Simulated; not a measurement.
# From PBE to G0W0: ZrSeS (1T monolayer (Janus))

Wanted: the fundamental gap of ZrSeS (1T monolayer (Janus)) with a many-body correction, and what it costs.

Main program and level: unnamed code; PBE, then G0W0 on it, plane waves, PAW.

### 1. The structure

The cell holds 3 atoms: 1 Zr, 1 S and 1 Se. Its edges and angles: a = 3.748 Å, b = 3.748 Å, c = 29.200 Å, α = 90.0°, β = 90.0°, γ = 120.0°. Vacuum lies along c.

The structure was relaxed with PBE. The runs that relaxed it are not among those shown. The Coulomb interaction is cut off across the vacuum.

### 2. Bands along the symmetry lines

Levels along a band path, at the cheap level, show where the edges lie and whether the meshes to come will hold them.

This step: DFT, PBE, plane waves, PAW; PAW set soft_1.

File input.yaml:

```yaml
crystal:
  lattice:
    - [3.7477856942, 0.0, 0.0]
    - [-1.8738928471, 3.2456776191, 0.0]
    - [0.0, 0.0, 29.2]
  atoms:
    - { symbol: Zr, position: [0.0, 0.0, 0.504270718] }
    - { symbol: S, position: [0.3333333333, 0.6666666667, 0.551681759] }
    - { symbol: Se, position: [0.6666666667, 0.3333333333, 0.448318241] }
  periodic: [true, true, false]
kpoints:
  mp_grid: { grid: [6, 6, 1] }
  band_path:
    path:
      - [0, 0, 0]
      - [0.5, 0, 0]
      - [0.3333333333333, 0.3333333333333, 0]
      - [0, 0, 0]
    npoints: 10
hamiltonian:
  xc: pbe
  pseudopotentials: { kind: paw, paw: { folder: soft_1 } }
scf:
  occupations: { method: fermi_dirac, width: 0.02 }
  n_extra_bands: 5
output:
  eigenvalues: true
  write_density: true
  write_potential: true
  elf: true
  volumetric_format: npy
```

Run with:

```sh
> dft run input.yaml --threads 4 --pin off --max-ram 17510MiB --backend cpu --events-out ev --progress --plain --runs-dir out
```

Numbers of over 12 decimals in the logs are rounded to 6 here.

The program printed:

```text
scf.n_extra_bands = 5 over 17 filled bands (N_el = 34.0): the run solves 22 bands
Engine: dft, aarch64-unknown-linux-gnu
Pseudopotentials: kind: paw
Pseudopotential: Zr, paw, valence charge 12, recommended cutoff 420 eV (normal), soft_1/Zr.paw
Pseudopotential: S, paw, valence charge 6, recommended cutoff 420 eV (normal), soft_1/S.paw
Pseudopotential: Se, paw, valence charge 16, recommended cutoff 420 eV (normal), soft_1/Se.paw
Functional definition: PBE
  parameter kappa = 0.804
  parameter beta = 0.066725
  exchange = pbe_x(kappa = kappa, mu = beta*pi^2/3)
  correlation = pbe_c(beta = beta)
Crystal: 3 atoms, lattice volume = 355.192 Å³
Basis set: ecut = 420 eV, 6973 PW (Γ)
Bands: 22, of which v1, the nominal top of the filled ones, is band 17 counted from 1 (16 counted from 0)
Symmetry: 6 space group operations
Space group: P3m1 (ITA 156), of the structure as read, at distance tolerance 7.1e-5 Å
k-points: 7 of 36 (time reversal used)
Non-local potential: Zr, projectors of the file, l = 0: 3, l = 1: 2, l = 2: 2, l = 3: 1
Non-local potential: S, projectors of the file, l = 0: 2, l = 1: 2, l = 2: 1
Non-local potential: Se, projectors of the file, l = 0: 2, l = 1: 2, l = 2: 3, l = 3: 1
PAW form: soft (Blöchl's): semilocal exchange-correlation on the pseudo side does not see the compensation charge
PAW one-centre angular grid: Zr, 590 points (default); XC on 64 Gauss nodes
PAW one-centre angular grid: S, 110 points (default); XC on 64 Gauss nodes
PAW one-centre angular grid: Se, 590 points (default); XC on 64 Gauss nodes
Initial density: superposition of atomic densities (neutral atoms: chi_scale 0, normalization atom)
Initial wavefunctions: pseudopotential atomic-orbital guess
Functional: x = pbe(κ = 0.804, μ = 0.219515), c = pbe(β = 0.066725)
SCF iter   1: F=—  HF=-10560.059880 eV  |F-HF|=—  |Δ(HF+E_count)|=         —  Δρ=2.04e-2  dr2=2.42e0  ethr=3.10e-3  ⟨swp⟩=14.9  Hψ=1254  notcnv=0
preconditioner: auto → none  [insulator: Δε(μ)=1.456 eV  Ē_g=8.638 eV  σ=0.020 eV  W_gap=1.00  n_scr=16 (ndim 8)  ℏωp=7.9 eV  f_vac=0.759  D(μ)=0.00/eV (n_scr^D=0)  ε∞_Penn≈1.8]
SCF iter   2: F=—  HF=-10559.558216 eV  |F-HF|=—  |Δ(HF+E_count)|=   5.02e-1  Δρ=1.19e-2  dr2=1.05e0  ethr=3.10e-3  ⟨swp⟩=4.3  Hψ=399  notcnv=0  defer=7
SCF iter   3: F=—  HF=-10559.439757 eV  |F-HF|=—  |Δ(HF+E_count)|=   1.18e-1  Δρ=6.58e-3  dr2=3.70e-1  ethr=3.08e-3  ⟨swp⟩=3.9  Hψ=309  notcnv=0  defer=7
SCF iter   4: F=—  HF=-10559.383731 eV  |F-HF|=—  |Δ(HF+E_count)|=   5.60e-2  Δρ=3.26e-3  dr2=3.96e-2  ethr=1.09e-3  ⟨swp⟩=2.7  Hψ=272  notcnv=0  defer=7
SCF iter   5: F=—  HF=-10559.395223 eV  |F-HF|=—  |Δ(HF+E_count)|=   1.15e-2  Δρ=1.96e-3  dr2=1.50e-1  ethr=1.16e-4  ⟨swp⟩=4.6  Hψ=321  notcnv=0  defer=7  recentre
SCF iter   6: F=—  HF=-10559.380217 eV  |F-HF|=—  |Δ(HF+E_count)|=   1.50e-2  Δρ=4.26e-4  dr2=1.71e-3  ethr=1.16e-4  ⟨swp⟩=4.4  Hψ=296  notcnv=0  defer=5
SCF iter   7: F=—  HF=-10559.380084 eV  |F-HF|=—  |Δ(HF+E_count)|=   1.33e-4  Δρ=1.73e-4  dr2=5.81e-5  ethr=5.02e-6  ⟨swp⟩=2.9  Hψ=306  notcnv=0  defer=5
SCF iter   8: F=—  HF=-10559.380081 eV  |F-HF|=—  |Δ(HF+E_count)|=   3.08e-6  Δρ=4.07e-5  dr2=8.98e-6  ethr=1.71e-7  ⟨swp⟩=3.1  Hψ=329  notcnv=0  defer=5
SCF iter   9: F=—  HF=-10559.380080 eV  |F-HF|=—  |Δ(HF+E_count)|=   7.37e-7  Δρ=1.72e-5  dr2=7.29e-7  ethr=2.64e-8  ⟨swp⟩=2.7  Hψ=297  notcnv=0  defer=5
SCF iter  10: F=—  HF=-10559.380080 eV  |F-HF|=—  |Δ(HF+E_count)|=   1.62e-7  Δρ=4.92e-6  dr2=1.23e-7  ethr=2.15e-9  ⟨swp⟩=2.9  Hψ=258  notcnv=0  defer=5
SCF iter  11: F=-10559.380080 eV  HF=-10559.380080 eV  |F-HF|=2.85e-9  |Δ(HF+E_count)|=   1.70e-8  Δρ=9.75e-7  dr2=4.17e-9  ethr=2.94e-10  ⟨swp⟩=12.1  Hψ=558  notcnv=0
SCF 1 converged in 11 iterations: F = -10559.380080 eV  dr2 = 4.17e-9
  greatest PAW one-centre occupation: 1.000 electrons in one spin orbital (limit 2), on the Se atom at site 2 (counted from 0), in its partial waves of l = 2
NSCF: frozen V_eff on 31 k-points
WARN: The output density's exchange-correlation potential varies sharply where the density is thin. Do not read a vacuum level from v_tot or v_xc, or from such a field of the output density. On a cell that repeats whose density bears no net charge and no dipole along the vacuum's axis use v_es (v_loc + v_h of the components); under efield.dipole_correction with no amplitude use v_es + v_field, which holds any externa [...]
SCF converged after 11 iterations
Free energy (F): -10559.380080 eV
Harris-Foulkes:  -10559.380080 eV  (|F-HF|=2.85e-9)
Internal energy: -10559.380080 eV  (E = F + TS)
E sigma→0 (E₀):  -10559.380080 eV
Fermi energy:    -5.507217 eV
--- Per-component energies (eV) ---
  E_band       = -1004.111914
  E_kinetic    = 531.020760
  E_local      = -53956.686375  (includes V_loc(G=0)·N_el)
  E_nonlocal   = -247.393803
  E_hartree    = 26658.243344
  E_xc         = -329.138315
  E_vxc        = -356.273068  (∫ρ·V_xc dr)
  E_paw        = -5701.804243  (= ΣΔE_a)
  E_vpaw       = -291.262016  (= ΣTr[D̂ρ^β])
  E_aug_tail   = -0.000397  (compensation charges beyond the density's cutoff)
  E_ewald      = 22486.378948
  E_smearing   = -0.000000  (= −TS)
  E_closure    = 0.000000  (closes the sum)
  Σ components = -10559.380080   (vs F -10559.380080, Δ=0.00e0)
--- Band table (eV; the first three rows and the last of 7) ---
  k-point 0: bands = [... 13 lower, -8.7207, -6.9662, -5.8785, -5.8785, -4.6225, -4.6225, -3.8056, -1.1455, ... 1 higher]
  k-point 1: bands = [... 13 lower, -8.6011, -7.3964, -6.5519, -6.4863, -4.6144, -3.8893, -3.4082, -1.9624, ... 1 higher]
  k-point 2: bands = [... 13 lower, -8.5029, -8.4834, -6.9307, -6.8858, -4.9730, -3.2602, -2.9948, -1.3138, ... 1 higher]
  k-point 6: bands = [... 13 lower, -9.1498, -8.0212, -7.8175, -7.7504, -3.9255, -3.3941, -3.1123, -1.3284, ... 1 higher]
```

Run time: 5.2 s. Hardware: 4 threads of Arm Neoverse V1, shared host; peak memory 0.58 GiB; 19 s of CPU time.

In the SCF lines HF is the Harris–Foulkes energy and dr2 the Hartree energy of the density residual, in eV; the loop may stop once dr2 is under the threshold and the program's other checks hold. Hψ counts applications of the Hamiltonian.

This step gave:

```yaml
filled_bands: 17
gap: 0.7507 eV
valence_top_at: Γ
conduction_bottom_at: M
least_direct_gap: 1.256 eV
cell_height: 29.20 Å
thickness_between_outer_atoms: 3.018 Å
ionisation_potential_top_face: 5.852 eV
electron_affinity_top_face: 5.101 eV
```

The gap is indirect, with the least direct gap 0.51 eV higher.

The electronic bands at the labelled points (eV, zero at the top of the highest nominally filled band):

| point | band 14 | band 15 | band 16 | band 17 | band 18 | band 19 | band 20 | band 21 |
| --- | --- | --- | --- | --- | --- | --- | --- | --- |
| Γ | -2.84 | -1.09 | 0.00 | 0.00 | 1.26 | 1.26 | 2.07 | 4.73 |
| halfway | -2.64 | -2.37 | -0.89 | -0.72 | 1.08 | 2.38 | 2.69 | 4.01 |
| M | -2.67 | -2.49 | -1.42 | -1.01 | 0.75 | 2.80 | 3.08 | 5.00 |
| halfway | -2.61 | -2.32 | -1.90 | -1.48 | 1.43 | 2.71 | 2.88 | 4.46 |
| K | -3.27 | -2.14 | -1.94 | -1.87 | 1.95 | 2.48 | 2.77 | 4.55 |
| halfway | -2.86 | -2.27 | -1.51 | -0.75 | 1.59 | 2.01 | 2.96 | 4.04 |
| Γ | -2.84 | -1.09 | 0.00 | 0.00 | 1.26 | 1.26 | 2.07 | 4.73 |

ELF in the ca plane at fractional y = 0.000, with atoms of Zr within 0.2 Å of it. It is the smooth field of the valence electrons, not physical close to the nuclei.

Values, 6 rows by 16 columns, each cell a mean:
```
0.00 0.00 0.00 0.00 0.00 0.01 0.07 0.14 0.59 0.62 0.10 0.04 0.00 0.00 0.00 0.00
0.00 0.00 0.00 0.00 0.00 0.06 0.37 0.55 0.28 0.29 0.51 0.27 0.03 0.00 0.00 0.00
0.00 0.00 0.00 0.00 0.01 0.18 0.63 0.73 0.40 0.43 0.77 0.52 0.08 0.00 0.00 0.00
0.00 0.00 0.00 0.00 0.01 0.15 0.59 0.72 0.33 0.36 0.74 0.47 0.06 0.00 0.00 0.00
0.00 0.00 0.00 0.00 0.00 0.03 0.25 0.41 0.39 0.40 0.35 0.17 0.01 0.00 0.00 0.00
0.00 0.00 0.00 0.00 0.00 0.00 0.04 0.09 0.58 0.59 0.07 0.03 0.00 0.00 0.00 0.00
```
Columns run along c (16.0 Å, from fractional 0.20 to 0.75 of the cell), rows up along a (3.7 Å). Atoms in or near the plane, at fractional coordinates: Zr at (0.50, 0.00).

Electrostatic potential energy in the ca plane at fractional y = 0.000, with atoms of Zr within 0.2 Å of it. With pseudopotentials it is smooth inside the atoms' cores, unlike the true potential.

Values in eV, 6 rows by 16 columns, each cell a mean:
```
  0   0   0   0   0   0  -1  -6 -38 -39  -7  -1   0   0   0   0
  0   0   0   0   0   0  -1  -5 -15 -16  -4  -1   0   0   0   0
  0   0   0   0   0   0  -3  -7  -5  -5  -6  -1   0   0   0   0
  0   0   0   0   0   0  -2  -6  -6  -6  -5  -1   0   0   0   0
  0   0   0   0   0   0  -1  -5 -23 -25  -5  -1   0   0   0   0
  0   0   0   0   0   0  -1  -6 -40 -41  -8  -1   0   0   0   0
```
Columns run along c (16.0 Å, from fractional 0.20 to 0.75 of the cell; values clipped at the 3rd and 97th percentile), rows up along a (3.7 Å). Atoms in or near the plane, at fractional coordinates: Zr at (0.50, 0.00).

(Part 1 of 2 ends here.)

[Paths, hosts, dates, memory and timing lines, banners, echoed tables and standing remarks are left out of the program output.]

[Logs are printed without paths, hosts, clocks, repeated set-up lines and the standing remarks that a program may print on its own settings, such as how far it seeks lower states.]

[Runs of the session that timed out or met a known fault of the program may be left out.]

[Cells called generated may have been cut or substituted from an entry of the Crystallography Open Database or the Materials Project.]

[Hosts, paths, dates, database ids (printed as entryN), source tags and the programs' standing remarks are cut or masked in the printed files.]
